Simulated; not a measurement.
# Mg(0001) / 6.0 Å vacuum / Sc(0001): current against voltage

Wanted: I(V), the biased transmission and the potential profile of Mg(0001) / 6.0 Å vacuum / Sc(0001).

Program: an electronic-structure code. Level of theory: plane-wave DFT, LDA, PAW files; density and current solved under bias between two reservoirs (Landauer), atoms on ideal sites; PAW set soft_1. Results are calculated unless marked as measured.

### 1. Starting point

The cell holds 19 atoms: 10 Mg and 9 Sc. Its edges and angles: a = 3.209 Å, b = 3.209 Å, c = 65.846 Å, α = 90.0°, β = 90.0°, γ = 120.0°. It derives from Mg and Sc. Regions: left lead, 10 atoms (10 Mg); right lead, 9 atoms (9 Sc). Vacuum lies along c.

### 2. The bias sweep

The density is solved on a 7×7 mesh with one point along the slab's normal, since vacuum closes the cell; the transmission takes a finer 20×20 mesh, because tunnelling weighs small parts of the zone. The current is taken at 300 K, and the energy step of 0.036 eV resolves that Fermi function; the density is filled with the wider smearing of 0.1 eV, which the coarser mesh needs. The outer part of each lead acts as a reservoir. Both signs of the bias are run because the two electrodes differ.

Input file input.yaml:

```yaml
crystal:
  lattice:
    - [3.20927, 0.0, 0.0]
    - [-1.604635, 2.7793093476, 0.0]
    - [0.0, 0.0, 65.8457763654]
  atoms:
    - { symbol: Mg, position: [0.3333333333, 0.6666666667, 0.1063090207] }
    - { symbol: Mg, position: [0.6666666667, 0.3333333333, 0.1458736692] }
    - { symbol: Mg, position: [0.3333333333, 0.6666666667, 0.1854383177] }
    - { symbol: Mg, position: [0.6666666667, 0.3333333333, 0.2250029663] }
    - { symbol: Mg, position: [0.3333333333, 0.6666666667, 0.2645676148] }
    - { symbol: Mg, position: [0.6666666667, 0.3333333333, 0.3041322634] }
    - { symbol: Mg, position: [0.3333333333, 0.6666666667, 0.3436969119] }
    - { symbol: Mg, position: [0.6666666667, 0.3333333333, 0.3832615605] }
    - { symbol: Mg, position: [0.3333333333, 0.6666666667, 0.422826209] }
    - { symbol: Mg, position: [0.6666666667, 0.3333333333, 0.4623908576] }
    - { symbol: Sc, position: [0.6666666667, 0.3333333333, 0.5535128753] }
    - { symbol: Sc, position: [0.3333333333, 0.6666666667, 0.5960351383] }
    - { symbol: Sc, position: [0.6666666667, 0.3333333333, 0.6385574013] }
    - { symbol: Sc, position: [0.3333333333, 0.6666666667, 0.6810796643] }
    - { symbol: Sc, position: [0.6666666667, 0.3333333333, 0.7236019273] }
    - { symbol: Sc, position: [0.3333333333, 0.6666666667, 0.7661241903] }
    - { symbol: Sc, position: [0.6666666667, 0.3333333333, 0.8086464533] }
    - { symbol: Sc, position: [0.3333333333, 0.6666666667, 0.8511687163] }
    - { symbol: Sc, position: [0.6666666667, 0.3333333333, 0.8936909793] }
kpoints:
  mp_grid: { grid: [7, 7, 1] }
hamiltonian:
  xc: lda
  pseudopotentials: { kind: paw, paw: { folder: soft_1 }, xc_functional: pbe }
scf:
  occupations: { method: fermi_dirac, width: 0.1 }
  max_iter: 80
output:
  current_voltage:
    leads: [[4, 6], [13, 15]]
    bias: [0.5, -0.5, 1.0, -1.0]
    kmesh: [20, 20]
    de: 0.036
    electrode_ends: [9, 10]
  write_potential: true
  write_density: true
  volumetric_format: npy
  elf: true
```

Started as:

```
> dft run input.yaml --threads 4 --pin off --max-ram 15360MiB --backend cpu --events-out ev --progress --plain --runs-dir out
```

Numbers of over 12 decimals in the logs are rounded to 6 here.

The program printed:

```text
Engine: dft, aarch64-unknown-linux-gnu
Pseudopotentials: kind: paw
Pseudopotential: Mg, paw, valence charge 10, recommended cutoff 420 eV (normal), soft_1/Mg.paw
Pseudopotential: Sc, paw, valence charge 11, recommended cutoff 420 eV (normal), soft_1/Sc.paw
Functional definition: SPW92
  exchange = slater_x
  correlation = pw_c
Crystal: 19 atoms, lattice volume = 587.315 Å³
Basis set: ecut = 420 eV, 11645 PW (Γ)
Bands: 120, of which v1, the nominal top of the filled ones, is band 100 counted from 1 (99 counted from 0)
Symmetry: 6 space group operations
Space group: P3m1 (ITA 156), of the structure as read, at distance tolerance 8.4e-5 Å
k-points: 8 of 49 (time reversal used)
Non-local potential: Mg, projectors of the file, l = 0: 3, l = 1: 2, l = 2: 1
Non-local potential: Sc, projectors of the file, l = 0: 3, l = 1: 2, l = 2: 3, l = 3: 1
PAW form: soft (Blöchl's): semilocal exchange-correlation on the pseudo side does not see the compensation charge
PAW frozen core: Mg, regenerated for the run's functional, and the local potential with it (the file was generated under x = pbe(κ = 0.804, μ = 0.219515), c = pbe(β = 0.066725))
PAW frozen core: Sc, regenerated for the run's functional, and the local potential with it (the file was generated under x = pbe(κ = 0.804, μ = 0.219515), c = pbe(β = 0.066725))
PAW one-centre angular grid: Mg, 110 points (default); XC on 64 Gauss nodes
PAW one-centre angular grid: Sc, 590 points (default); XC on 64 Gauss nodes
Initial wavefunctions: pseudopotential atomic-orbital guess
Functional: x = slater, c = lda
SCF iter   1: F=—  HF=-37825.774173 eV  |F-HF|=—  |Δ(HF+E_count)|=         —  Δρ=3.60e-2  dr2=4.58e3  ethr=3.10e-3  ⟨swp⟩=13.8  Hψ=3923  notcnv=0
preconditioner: auto → LDOS  [metal: Δε(μ)=0.061 eV  Ē_g=2.715 eV  σ=0.100 eV  W_gap=0.15  n_scr=76 (ndim 8)  ℏωp=10.5 eV  f_vac=0.185  D(μ)=18.05/eV (n_scr^D=138)  β→1.0]
SCF iter   2: F=—  HF=-37816.399203 eV  |F-HF|=—  |Δ(HF+E_count)|=    9.37e0  Δρ=2.42e-2  dr2=1.56e2  ethr=3.10e-3  ⟨swp⟩=13.5  Hψ=5018  notcnv=0  defer=4
SCF iter   3: F=—  HF=-37814.657616 eV  |F-HF|=—  |Δ(HF+E_count)|=    1.74e0  Δρ=8.59e-3  dr2=7.02e0  ethr=3.10e-3  ⟨swp⟩=6.1  Hψ=2202  notcnv=0  defer=3
SCF iter   4: F=—  HF=-37814.441660 eV  |F-HF|=—  |Δ(HF+E_count)|=   2.16e-1  Δρ=3.05e-3  dr2=7.42e-1  ethr=3.10e-3  ⟨swp⟩=3.5  Hψ=1316  notcnv=0
SCF iter   5: F=—  HF=-37814.433484 eV  |F-HF|=—  |Δ(HF+E_count)|=   8.18e-3  Δρ=8.30e-4  dr2=1.22e-2  ethr=3.73e-4  ⟨swp⟩=3.5  Hψ=1213  notcnv=0
SCF iter   6: F=—  HF=-37814.434857 eV  |F-HF|=—  |Δ(HF+E_count)|=   1.37e-3  Δρ=3.77e-4  dr2=2.53e-2  ethr=6.11e-6  ⟨swp⟩=5.8  Hψ=2198  notcnv=0  defer=1
SCF iter   7: F=—  HF=-37814.434511 eV  |F-HF|=—  |Δ(HF+E_count)|=   3.46e-4  Δρ=1.40e-4  dr2=5.31e-4  ethr=6.11e-6  ⟨swp⟩=1.8  Hψ=1037  notcnv=0
SCF iter   8: F=—  HF=-37814.434600 eV  |F-HF|=—  |Δ(HF+E_count)|=   8.85e-5  Δρ=5.44e-5  dr2=2.61e-4  ethr=2.67e-7  ⟨swp⟩=4.0  Hψ=1483  notcnv=0
SCF iter   9: F=—  HF=-37814.434584 eV  |F-HF|=—  |Δ(HF+E_count)|=   1.53e-5  Δρ=2.59e-5  dr2=5.25e-5  ethr=1.31e-7  ⟨swp⟩=3.1  Hψ=1276  notcnv=0
SCF iter  10: F=—  HF=-37814.434413 eV  |F-HF|=—  |Δ(HF+E_count)|=   1.72e-4  Δρ=8.79e-6  dr2=4.25e-6  ethr=2.64e-8  ⟨swp⟩=3.0  Hψ=1377  notcnv=0
SCF iter  11: F=—  HF=-37814.434412 eV  |F-HF|=—  |Δ(HF+E_count)|=   1.30e-7  Δρ=2.88e-6  dr2=4.23e-7  ethr=2.14e-9  ⟨swp⟩=3.4  Hψ=1534  notcnv=0
SCF iter  12: F=-37814.434412 eV  HF=-37814.434412 eV  |F-HF|=5.69e-9  |Δ(HF+E_count)|=   2.86e-8  Δρ=8.54e-7  dr2=8.56e-9  ethr=5.03e-11  ⟨swp⟩=30.4  Hψ=3693  notcnv=0
SCF 1 converged in 12 iterations: F = -37814.434412 eV  dr2 = 8.56e-9
[...]
bias +0 V, iteration  1: dr2 9.90e-3 eV, mean Fermi level 4.6888 eV
bias +0 V, iteration  2: dr2 2.25e-4 eV, mean Fermi level 4.6921 eV
bias +0 V, iteration  3: dr2 1.17e-4 eV, mean Fermi level 4.6922 eV
bias +0 V, iteration  4: dr2 9.97e-6 eV, mean Fermi level 4.6926 eV
bias +0 V, iteration  5: dr2 7.36e-7 eV, mean Fermi level 4.6928 eV
bias +0 V, iteration  6: dr2 8.04e-8 eV, mean Fermi level 4.6928 eV
bias +0.5 V, iteration  1: dr2 2.89e2 eV, mean Fermi level 4.8307 eV
bias +0.5 V, iteration  2: dr2 9.83e0 eV, mean Fermi level 4.7275 eV
bias +0.5 V, iteration  3: dr2 1.77e-1 eV, mean Fermi level 4.7000 eV
bias +0.5 V, iteration  4: dr2 5.57e-3 eV, mean Fermi level 4.6957 eV
bias +0.5 V, iteration  5: dr2 1.95e-4 eV, mean Fermi level 4.6947 eV
bias +0.5 V, iteration  6: dr2 9.20e-5 eV, mean Fermi level 4.6944 eV
bias +0.5 V, iteration  7: dr2 4.78e-6 eV, mean Fermi level 4.6945 eV
bias +0.5 V, iteration  8: dr2 4.44e-7 eV, mean Fermi level 4.6945 eV
[...]
bias -1 V, iteration  6: dr2 1.07e-5 eV, mean Fermi level 4.6977 eV
bias -1 V, iteration  7: dr2 9.08e-7 eV, mean Fermi level 4.6976 eV
bias -1 V, iteration  8: dr2 4.85e-7 eV, mean Fermi level 4.6976 eV
bias -1 V, iteration  9: dr2 1.04e-7 eV, mean Fermi level 4.6976 eV
bias -1 V, iteration 10: dr2 1.62e-8 eV, mean Fermi level 4.6976 eV
transmission: 163 of 1628 steps passed
transmission: 327 of 1628 steps passed
[...]
transmission: 1628 of 1628 steps passed
WARN: The output density's exchange-correlation potential varies sharply where the density is thin. Do not read a vacuum level from v_tot or v_xc, or from such a field of the output density. On a cell that repeats whose density bears no net charge and no dipole along the vacuum's axis use v_es (v_loc + v_h of the components); under efield.dipole_correction with no amplitude use v_es + v_field, which holds any externa [...]
SCF converged after 12 iterations
Free energy (F): -37814.434412 eV
Harris-Foulkes:  -37814.434412 eV  (|F-HF|=5.69e-9)
Internal energy: -37813.647211 eV  (E = F + TS)
E sigma→0 (E₀):  -37814.040812 eV
Entropy (-TS):   -0.787201 eV (-41.432 meV/atom)
Fermi energy:    4.688211 eV
--- Per-component energies (eV) ---
  E_band       = -5625.773256
  E_kinetic    = 2544.254523
  E_local      = -129562.463761  (includes V_loc(G=0)·N_el)
  E_nonlocal   = 3283.702877
  E_hartree    = 60695.092878
  E_xc         = -1009.817917
  E_vxc        = -1264.162613  (∫ρ·V_xc dr)
  E_paw        = -11307.777572  (= ΣΔE_a)
  E_vpaw       = -2017.281735  (= ΣTr[D̂ρ^β])
  E_aug_tail   = -0.001055  (compensation charges beyond the density's cutoff)
  E_ewald      = 37539.113714
  E_core_change = 4.249102  (= ΣΔE_core)
  E_smearing   = -0.787201  (= −TS)
  E_closure    = 0.000000  (closes the sum)
  Σ components = -37814.434412   (vs F -37814.434412, Δ=0.00e0)
--- Band table (eV; the first three rows and the last of 8) ---
  k-point 0: bands = [... 96 lower, 4.3502, 4.6417, 4.6920, 4.7522, 4.8180, 4.9354, 5.1103, 5.3138, ... 16 higher]
  k-point 1: bands = [... 96 lower, 4.4455, 4.5365, 4.6430, 4.7470, 4.8648, 4.9866, 5.1538, 5.3712, ... 16 higher]
  k-point 2: bands = [... 96 lower, 4.3437, 4.5070, 4.6633, 4.7710, 4.8486, 5.0039, 5.1087, 5.1329, ... 16 higher]
  k-point 7: bands = [... 96 lower, 4.6065, 4.6950, 4.7687, 4.8391, 4.9375, 4.9685, 4.9926, 5.0527, ... 16 higher]
--- Current–voltage curve ---
  leads      : [4, 6] from 7.00 to 30.45 and [13, 15] from 36.45 to 58.85 Å, reservoirs outside 21.92 and 44.59
  electrodes : end at 30.45 and 36.45 Å
  density    : 199 bands, filled at a thermal energy of 1.000e-1 eV; current at 300 K
  bias (V)   current (A)   every other point   every other energy   edges, levels   drop (V)   electrons moved   misfit (meV)   iterations
        +0      0.0000e0            0.0000e0             0.0000e0        0.0000e0     +0.000            0.00e0          131.2   6
      +0.5     4.5744e-6           4.3947e-6            4.5780e-6       2.9362e-8     +0.464           6.83e-3          117.3   10
      -0.5    -3.8267e-6          -3.9171e-6           -3.8274e-6      2.1233e-10     -0.465          -7.17e-3          135.6   9
        +1     5.5772e-6           5.4977e-6            5.5727e-6       1.5034e-8     +0.951           1.59e-2          106.5   8
        -1    -5.5420e-6          -5.7261e-6           -5.5423e-6      7.7453e-10     -0.944          -1.60e-2          137.3   10
  At 0 V the conductance is 1.2015e-5 S, 1.3470e14 S/m².
```

It took 16 min on 4 threads of Arm Neoverse V1, shared host; peak memory 2.8 GiB.

The column dr2 measures how far the density is from self-consistency, as an energy; F and HF (Harris–Foulkes) agree once it is small.

This step gave:

```
free energy                               : -37814.4344 eV
energy at zero smearing                   : -37814.0408 eV
Fermi energy                              : 4.688 eV
conductance at 0 V                        : 1.35e14 S/m²
conductance at 0 V per cell               : 0.1551 G₀
current at 0.5 V                          : 4.57e-6 A
voltage drop at 0.5 V                     : 0.4642 V
current at -0.5 V                         : -3.83e-6 A
voltage drop at -0.5 V                    : -0.4647 V
current at 1 V                            : 5.58e-6 A
voltage drop at 1 V                       : 0.9507 V
current at -1 V                           : -5.54e-6 A
voltage drop at -1 V                      : -0.9444 V
cell area                                 : 8.920 Å²
I/V at the lowest positive bias, per cell : 0.1181 G₀
```

Cell area 8.920 Å². Current through one cell, I against bias:

```
bias (V)  current through one cell, I (μA)
  -1.000                             -5.54
  -0.500                             -3.83
   0.000                                 0
   0.500                              4.57
   1.000                              5.58
```

Curves for up to five of the biases; the window between the two Fermi levels is ±V/2. Table of transmission per spin, zone mean by energy, zero at the mean Fermi level; read off at these points:

```
energy (eV)     0 V   0.5 V   -0.5 V     1 V     -1 V
     -0.792       -       -        -  0.0310  0.00875
     -0.720       -       -        -  0.0436  0.00887
     -0.648       -       -        -  0.0420  0.00953
     -0.612       -       -        -  0.0484  0.00979
     -0.540       -  0.0221  0.00720  0.0670  0.00938
     -0.468       -  0.0394  0.00623  0.0853  0.00839
     -0.396       -  0.0565  0.00427   0.104  0.00835
     -0.360       -  0.0683  0.00392   0.108  0.00861
     -0.288  0.0366  0.0970  0.00661   0.107  0.00842
     -0.216  0.0626   0.119   0.0178   0.110  0.00380
     -0.144  0.0969   0.141   0.0326   0.100  0.00288
     -0.108   0.110   0.147   0.0460  0.0951  0.00535
     -0.036   0.148   0.139   0.0671  0.0742   0.0156
      0.000   0.159   0.134   0.0929  0.0680   0.0218
      0.036   0.163   0.123    0.105  0.0686   0.0332
      0.108   0.170   0.109    0.153  0.0505   0.0590
      0.144   0.165  0.0939    0.176  0.0500   0.0746
      0.216   0.146  0.0821    0.193  0.0427    0.121
      0.288   0.121  0.0724    0.191  0.0369    0.165
      0.360       -  0.0619    0.179  0.0395    0.201
      0.396       -  0.0557    0.168  0.0404    0.218
      0.468       -  0.0467    0.148  0.0367    0.222
      0.540       -  0.0427    0.131  0.0364    0.215
      0.612       -       -        -  0.0393    0.210
      0.648       -       -        -  0.0417    0.183
      0.720       -       -        -  0.0351    0.156
      0.792       -       -        -  0.0382    0.135
```

Table of open channels of the leads at 0 V, zone mean by energy, zero at the Fermi level:

```
energy (eV)  channels left  channels right
     -0.288          0.858           0.877
     -0.252          0.797           0.998
     -0.216          0.843            1.01
     -0.180          0.917            1.07
     -0.144          0.917            1.15
     -0.108          0.902            1.30
     -0.072          0.978            1.33
     -0.036          0.978            1.33
      0.000          0.963            1.28
      0.036          0.963            1.22
      0.072          0.993            1.22
      0.108           1.02            1.14
      0.144           1.02            1.05
      0.180          0.932           0.693
      0.216           1.05           0.662
      0.252           1.04           0.527
      0.288          0.978           0.618
```

The Hartree potential energy less that at 0 V, planar mean (0.5 V) oscillates, so the rows of the table below give means over windows of 2.5 Å about each position, cut where the curve ends. Its maxima inside the range that stand out by 2 % of the span (Å: eV): 8.1: 0.252, 36.5: -0.215, 40.6: -0.226, 43.6: -0.225. Its minima: 35.8: -0.231, 39.3: -0.238, 41.9: -0.240, 60.3: -0.257.

The Hartree potential energy less that at 0 V, planar mean by z; means over each step:

```
z (Å)  0.5 V (eV)  -0.5 V (eV)  1 V (eV)  -1 V (eV)
  0.0      0.0157      -0.0121    0.0357    -0.0221
  2.5       0.112       -0.109     0.230     -0.215
  5.0       0.224       -0.222     0.452     -0.447
  7.5       0.251       -0.247     0.504     -0.499
 10.0       0.248       -0.243     0.499     -0.490
 12.5       0.243       -0.241     0.493     -0.489
 15.0       0.239       -0.239     0.487     -0.488
 17.5       0.236       -0.235     0.481     -0.479
 20.0       0.234       -0.230     0.479     -0.468
 22.5       0.233       -0.231     0.478     -0.471
 25.0       0.229       -0.231     0.470     -0.470
 27.5       0.227       -0.230     0.468     -0.468
 30.0       0.229       -0.231     0.471     -0.472
 32.5       0.101       -0.151     0.192     -0.283
 35.0      -0.177        0.165    -0.398      0.363
 37.5      -0.222        0.218    -0.460      0.449
 40.0      -0.232        0.229    -0.476      0.466
 42.5      -0.233        0.233    -0.475      0.474
 45.0      -0.232        0.237    -0.474      0.479
 47.5      -0.235        0.242    -0.479      0.488
 50.0      -0.242        0.249    -0.488      0.497
 52.5      -0.247        0.253    -0.493      0.503
 55.0      -0.248        0.254    -0.495      0.505
 57.5      -0.248        0.255    -0.496      0.506
 60.0      -0.252        0.257    -0.502      0.511
 62.5      -0.186        0.191    -0.370      0.381
 65.0     -0.0750       0.0790    -0.147      0.159
```

ELF in the ca plane at fractional y = 0.333, with atoms of Mg and Sc within 0.2 Å of it. It is the smooth field of the valence electrons, not physical close to the nuclei.

Values, 5 rows by 16 columns, each cell a mean:
```
0.17 0.50 0.49 0.53 0.19 0.18 0.31 0.12 0.06 0.12 0.30 0.49 0.25 0.32 0.30 0.27
0.21 0.48 0.65 0.57 0.21 0.24 0.20 0.13 0.04 0.05 0.45 0.42 0.27 0.64 0.62 0.28
0.17 0.50 0.49 0.53 0.19 0.19 0.31 0.12 0.05 0.11 0.32 0.50 0.25 0.34 0.31 0.26
0.42 0.43 0.13 0.36 0.45 0.48 0.50 0.11 0.07 0.34 0.26 0.20 0.38 0.17 0.17 0.37
0.44 0.42 0.11 0.35 0.46 0.50 0.51 0.11 0.07 0.35 0.27 0.20 0.39 0.16 0.16 0.38
```
Columns run along c (16.0 Å, from fractional 0.39 to 0.63 of the cell), rows up along a (3.2 Å). Atoms in or near the plane, at fractional coordinates: Mg at (0.46, 0.67), Sc at (0.55, 0.67).

Electrostatic potential energy in the ca plane at fractional y = 0.333, with atoms of Mg and Sc within 0.2 Å of it. With pseudopotentials it is smooth inside the atoms' cores, unlike the true potential.

Values in eV, 5 rows by 16 columns, each cell a mean:
```
-13   5   4   6  -6 -20   4   8   8   6 -10 -23   3   5   4   4
-34   5   6   6 -23 -45   2   8   8   5 -24 -45   0   7   7   2
-14   5   4   5  -7 -21   4   8   8   6 -11 -24   3   5   4   4
  4   5   0   4   5   4   7   9   9   8   4   2   6  -1  -2   6
  5   5   0   4   5   4   7   9   9   8   4   3   6  -1  -2   6
```
Columns run along c (16.0 Å, from fractional 0.39 to 0.63 of the cell; values clipped at the 3rd and 97th percentile), rows up along a (3.2 Å). Atoms in or near the plane, at fractional coordinates: Mg at (0.46, 0.67), Sc at (0.55, 0.67).

Valence density in the ca plane at fractional y = 0.333, with atoms of Mg and Sc within 0.2 Å of it. It is the smooth field of the valence electrons, not physical close to the nuclei.

Ten steps, logarithmic in the rise over the least value, from '0' (0 e/Å³) to '9' (23 e/Å³), each cell a mean:
```
21000000000001210000000000001243210001110001
74100000000027861000000000002576410000000001
96100000000048971000000000003677520000000001
73000000000026751000000000002566410000100001
11000000000001210000000000001233210001110000
00000000000000000000000000000011100011211000
00000000000000000000000000000000000011221000
00000000000000000000000000000111100011111000
```
Columns run along c (16.0 Å, from fractional 0.39 to 0.63 of the cell), rows up along a (3.2 Å). Atoms in or near the plane, at fractional coordinates: Mg at (0.46, 0.67), Sc at (0.55, 0.67).

The biased cycles converged, and the potential of a lead differs from one period to the next by at most 137 meV, more than the few hundredths of an eV wanted.

By hand: at 1 V the transmission averages 0.0732 per spin between −V/2 and V/2, so I ≈ G0 T V = 7.748×10⁻⁵ S × 0.0732 × 1 V = 5.7e-6 A, against 5.6e-6 A from the program's sum.

### 3. Differences of the sweep

This step: plane-wave DFT, LDA, PAW files; density and current solved under bias between two reservoirs (Landauer), differences of the sweep; PAW set soft_1.

dI/dV by differences against bias:

```
bias (V)  dI/dV by differences (G0 a cell)
  -0.750                            0.0443
  -0.250                            0.0988
   0.250                             0.118
   0.750                            0.0259
```

Rectification, by row:

```
|V| (V)  I(+V) / |I(-V)|
    0.5            1.195
      1            1.006
```

### 4. Outcome

* conductance at 0 V: 1.3e14 S/m²
* current density at -1 V: -6.21e13 A/m²
* current density at -0.5 V: -4.29e13 A/m²
* current density at 0.5 V: 5.13e13 A/m²
* current density at 1 V: 6.25e13 A/m²
* voltage drop at 1 V: 0.951 V

The junction passes 6.3e13 A/m² at 1 V and has a conductance of 1.3e14 S/m² at 0 V. With 0.16 G0 per surface cell the junction lies between tunnelling and contact. 95.1 % of the bias falls between the cuts in the two leads at 1 V, the rest at the reservoirs. From 0.5 to 1 V in size, I/V changes by a factor of 0.61 on the positive branch (sublinear) and 0.72 on the negative one (sublinear). The conductance at 0 V is 1.3 times I/V at 0.5 V: the 0 V transmission averaged over ±0.25 eV is 0.13; the step from there to 0.12 is the change of the transmission under bias. At ±1 V the two directions differ by 0.63 % (4.2 % on the half mesh), too little to show a rectification. The leads' potential fails to repeat by up to 137 meV, more than the few hundredths of an eV wanted. On every other k-point the current differs by up to 3.9 % (at 0.5 V), a sign, though no proof, that the mesh serves. Sc(0001) is compressed by 3.0 % in plane to fit Mg(0001), at its own atomic volume.

[Logs are printed without paths, hosts, clocks, repeated set-up lines and the standing remarks that a program may print on its own settings, such as how far it seeks lower states.]

[Hosts, paths, dates, database ids (printed as entryN), source tags and the programs' standing remarks are cut or masked in the printed files.]
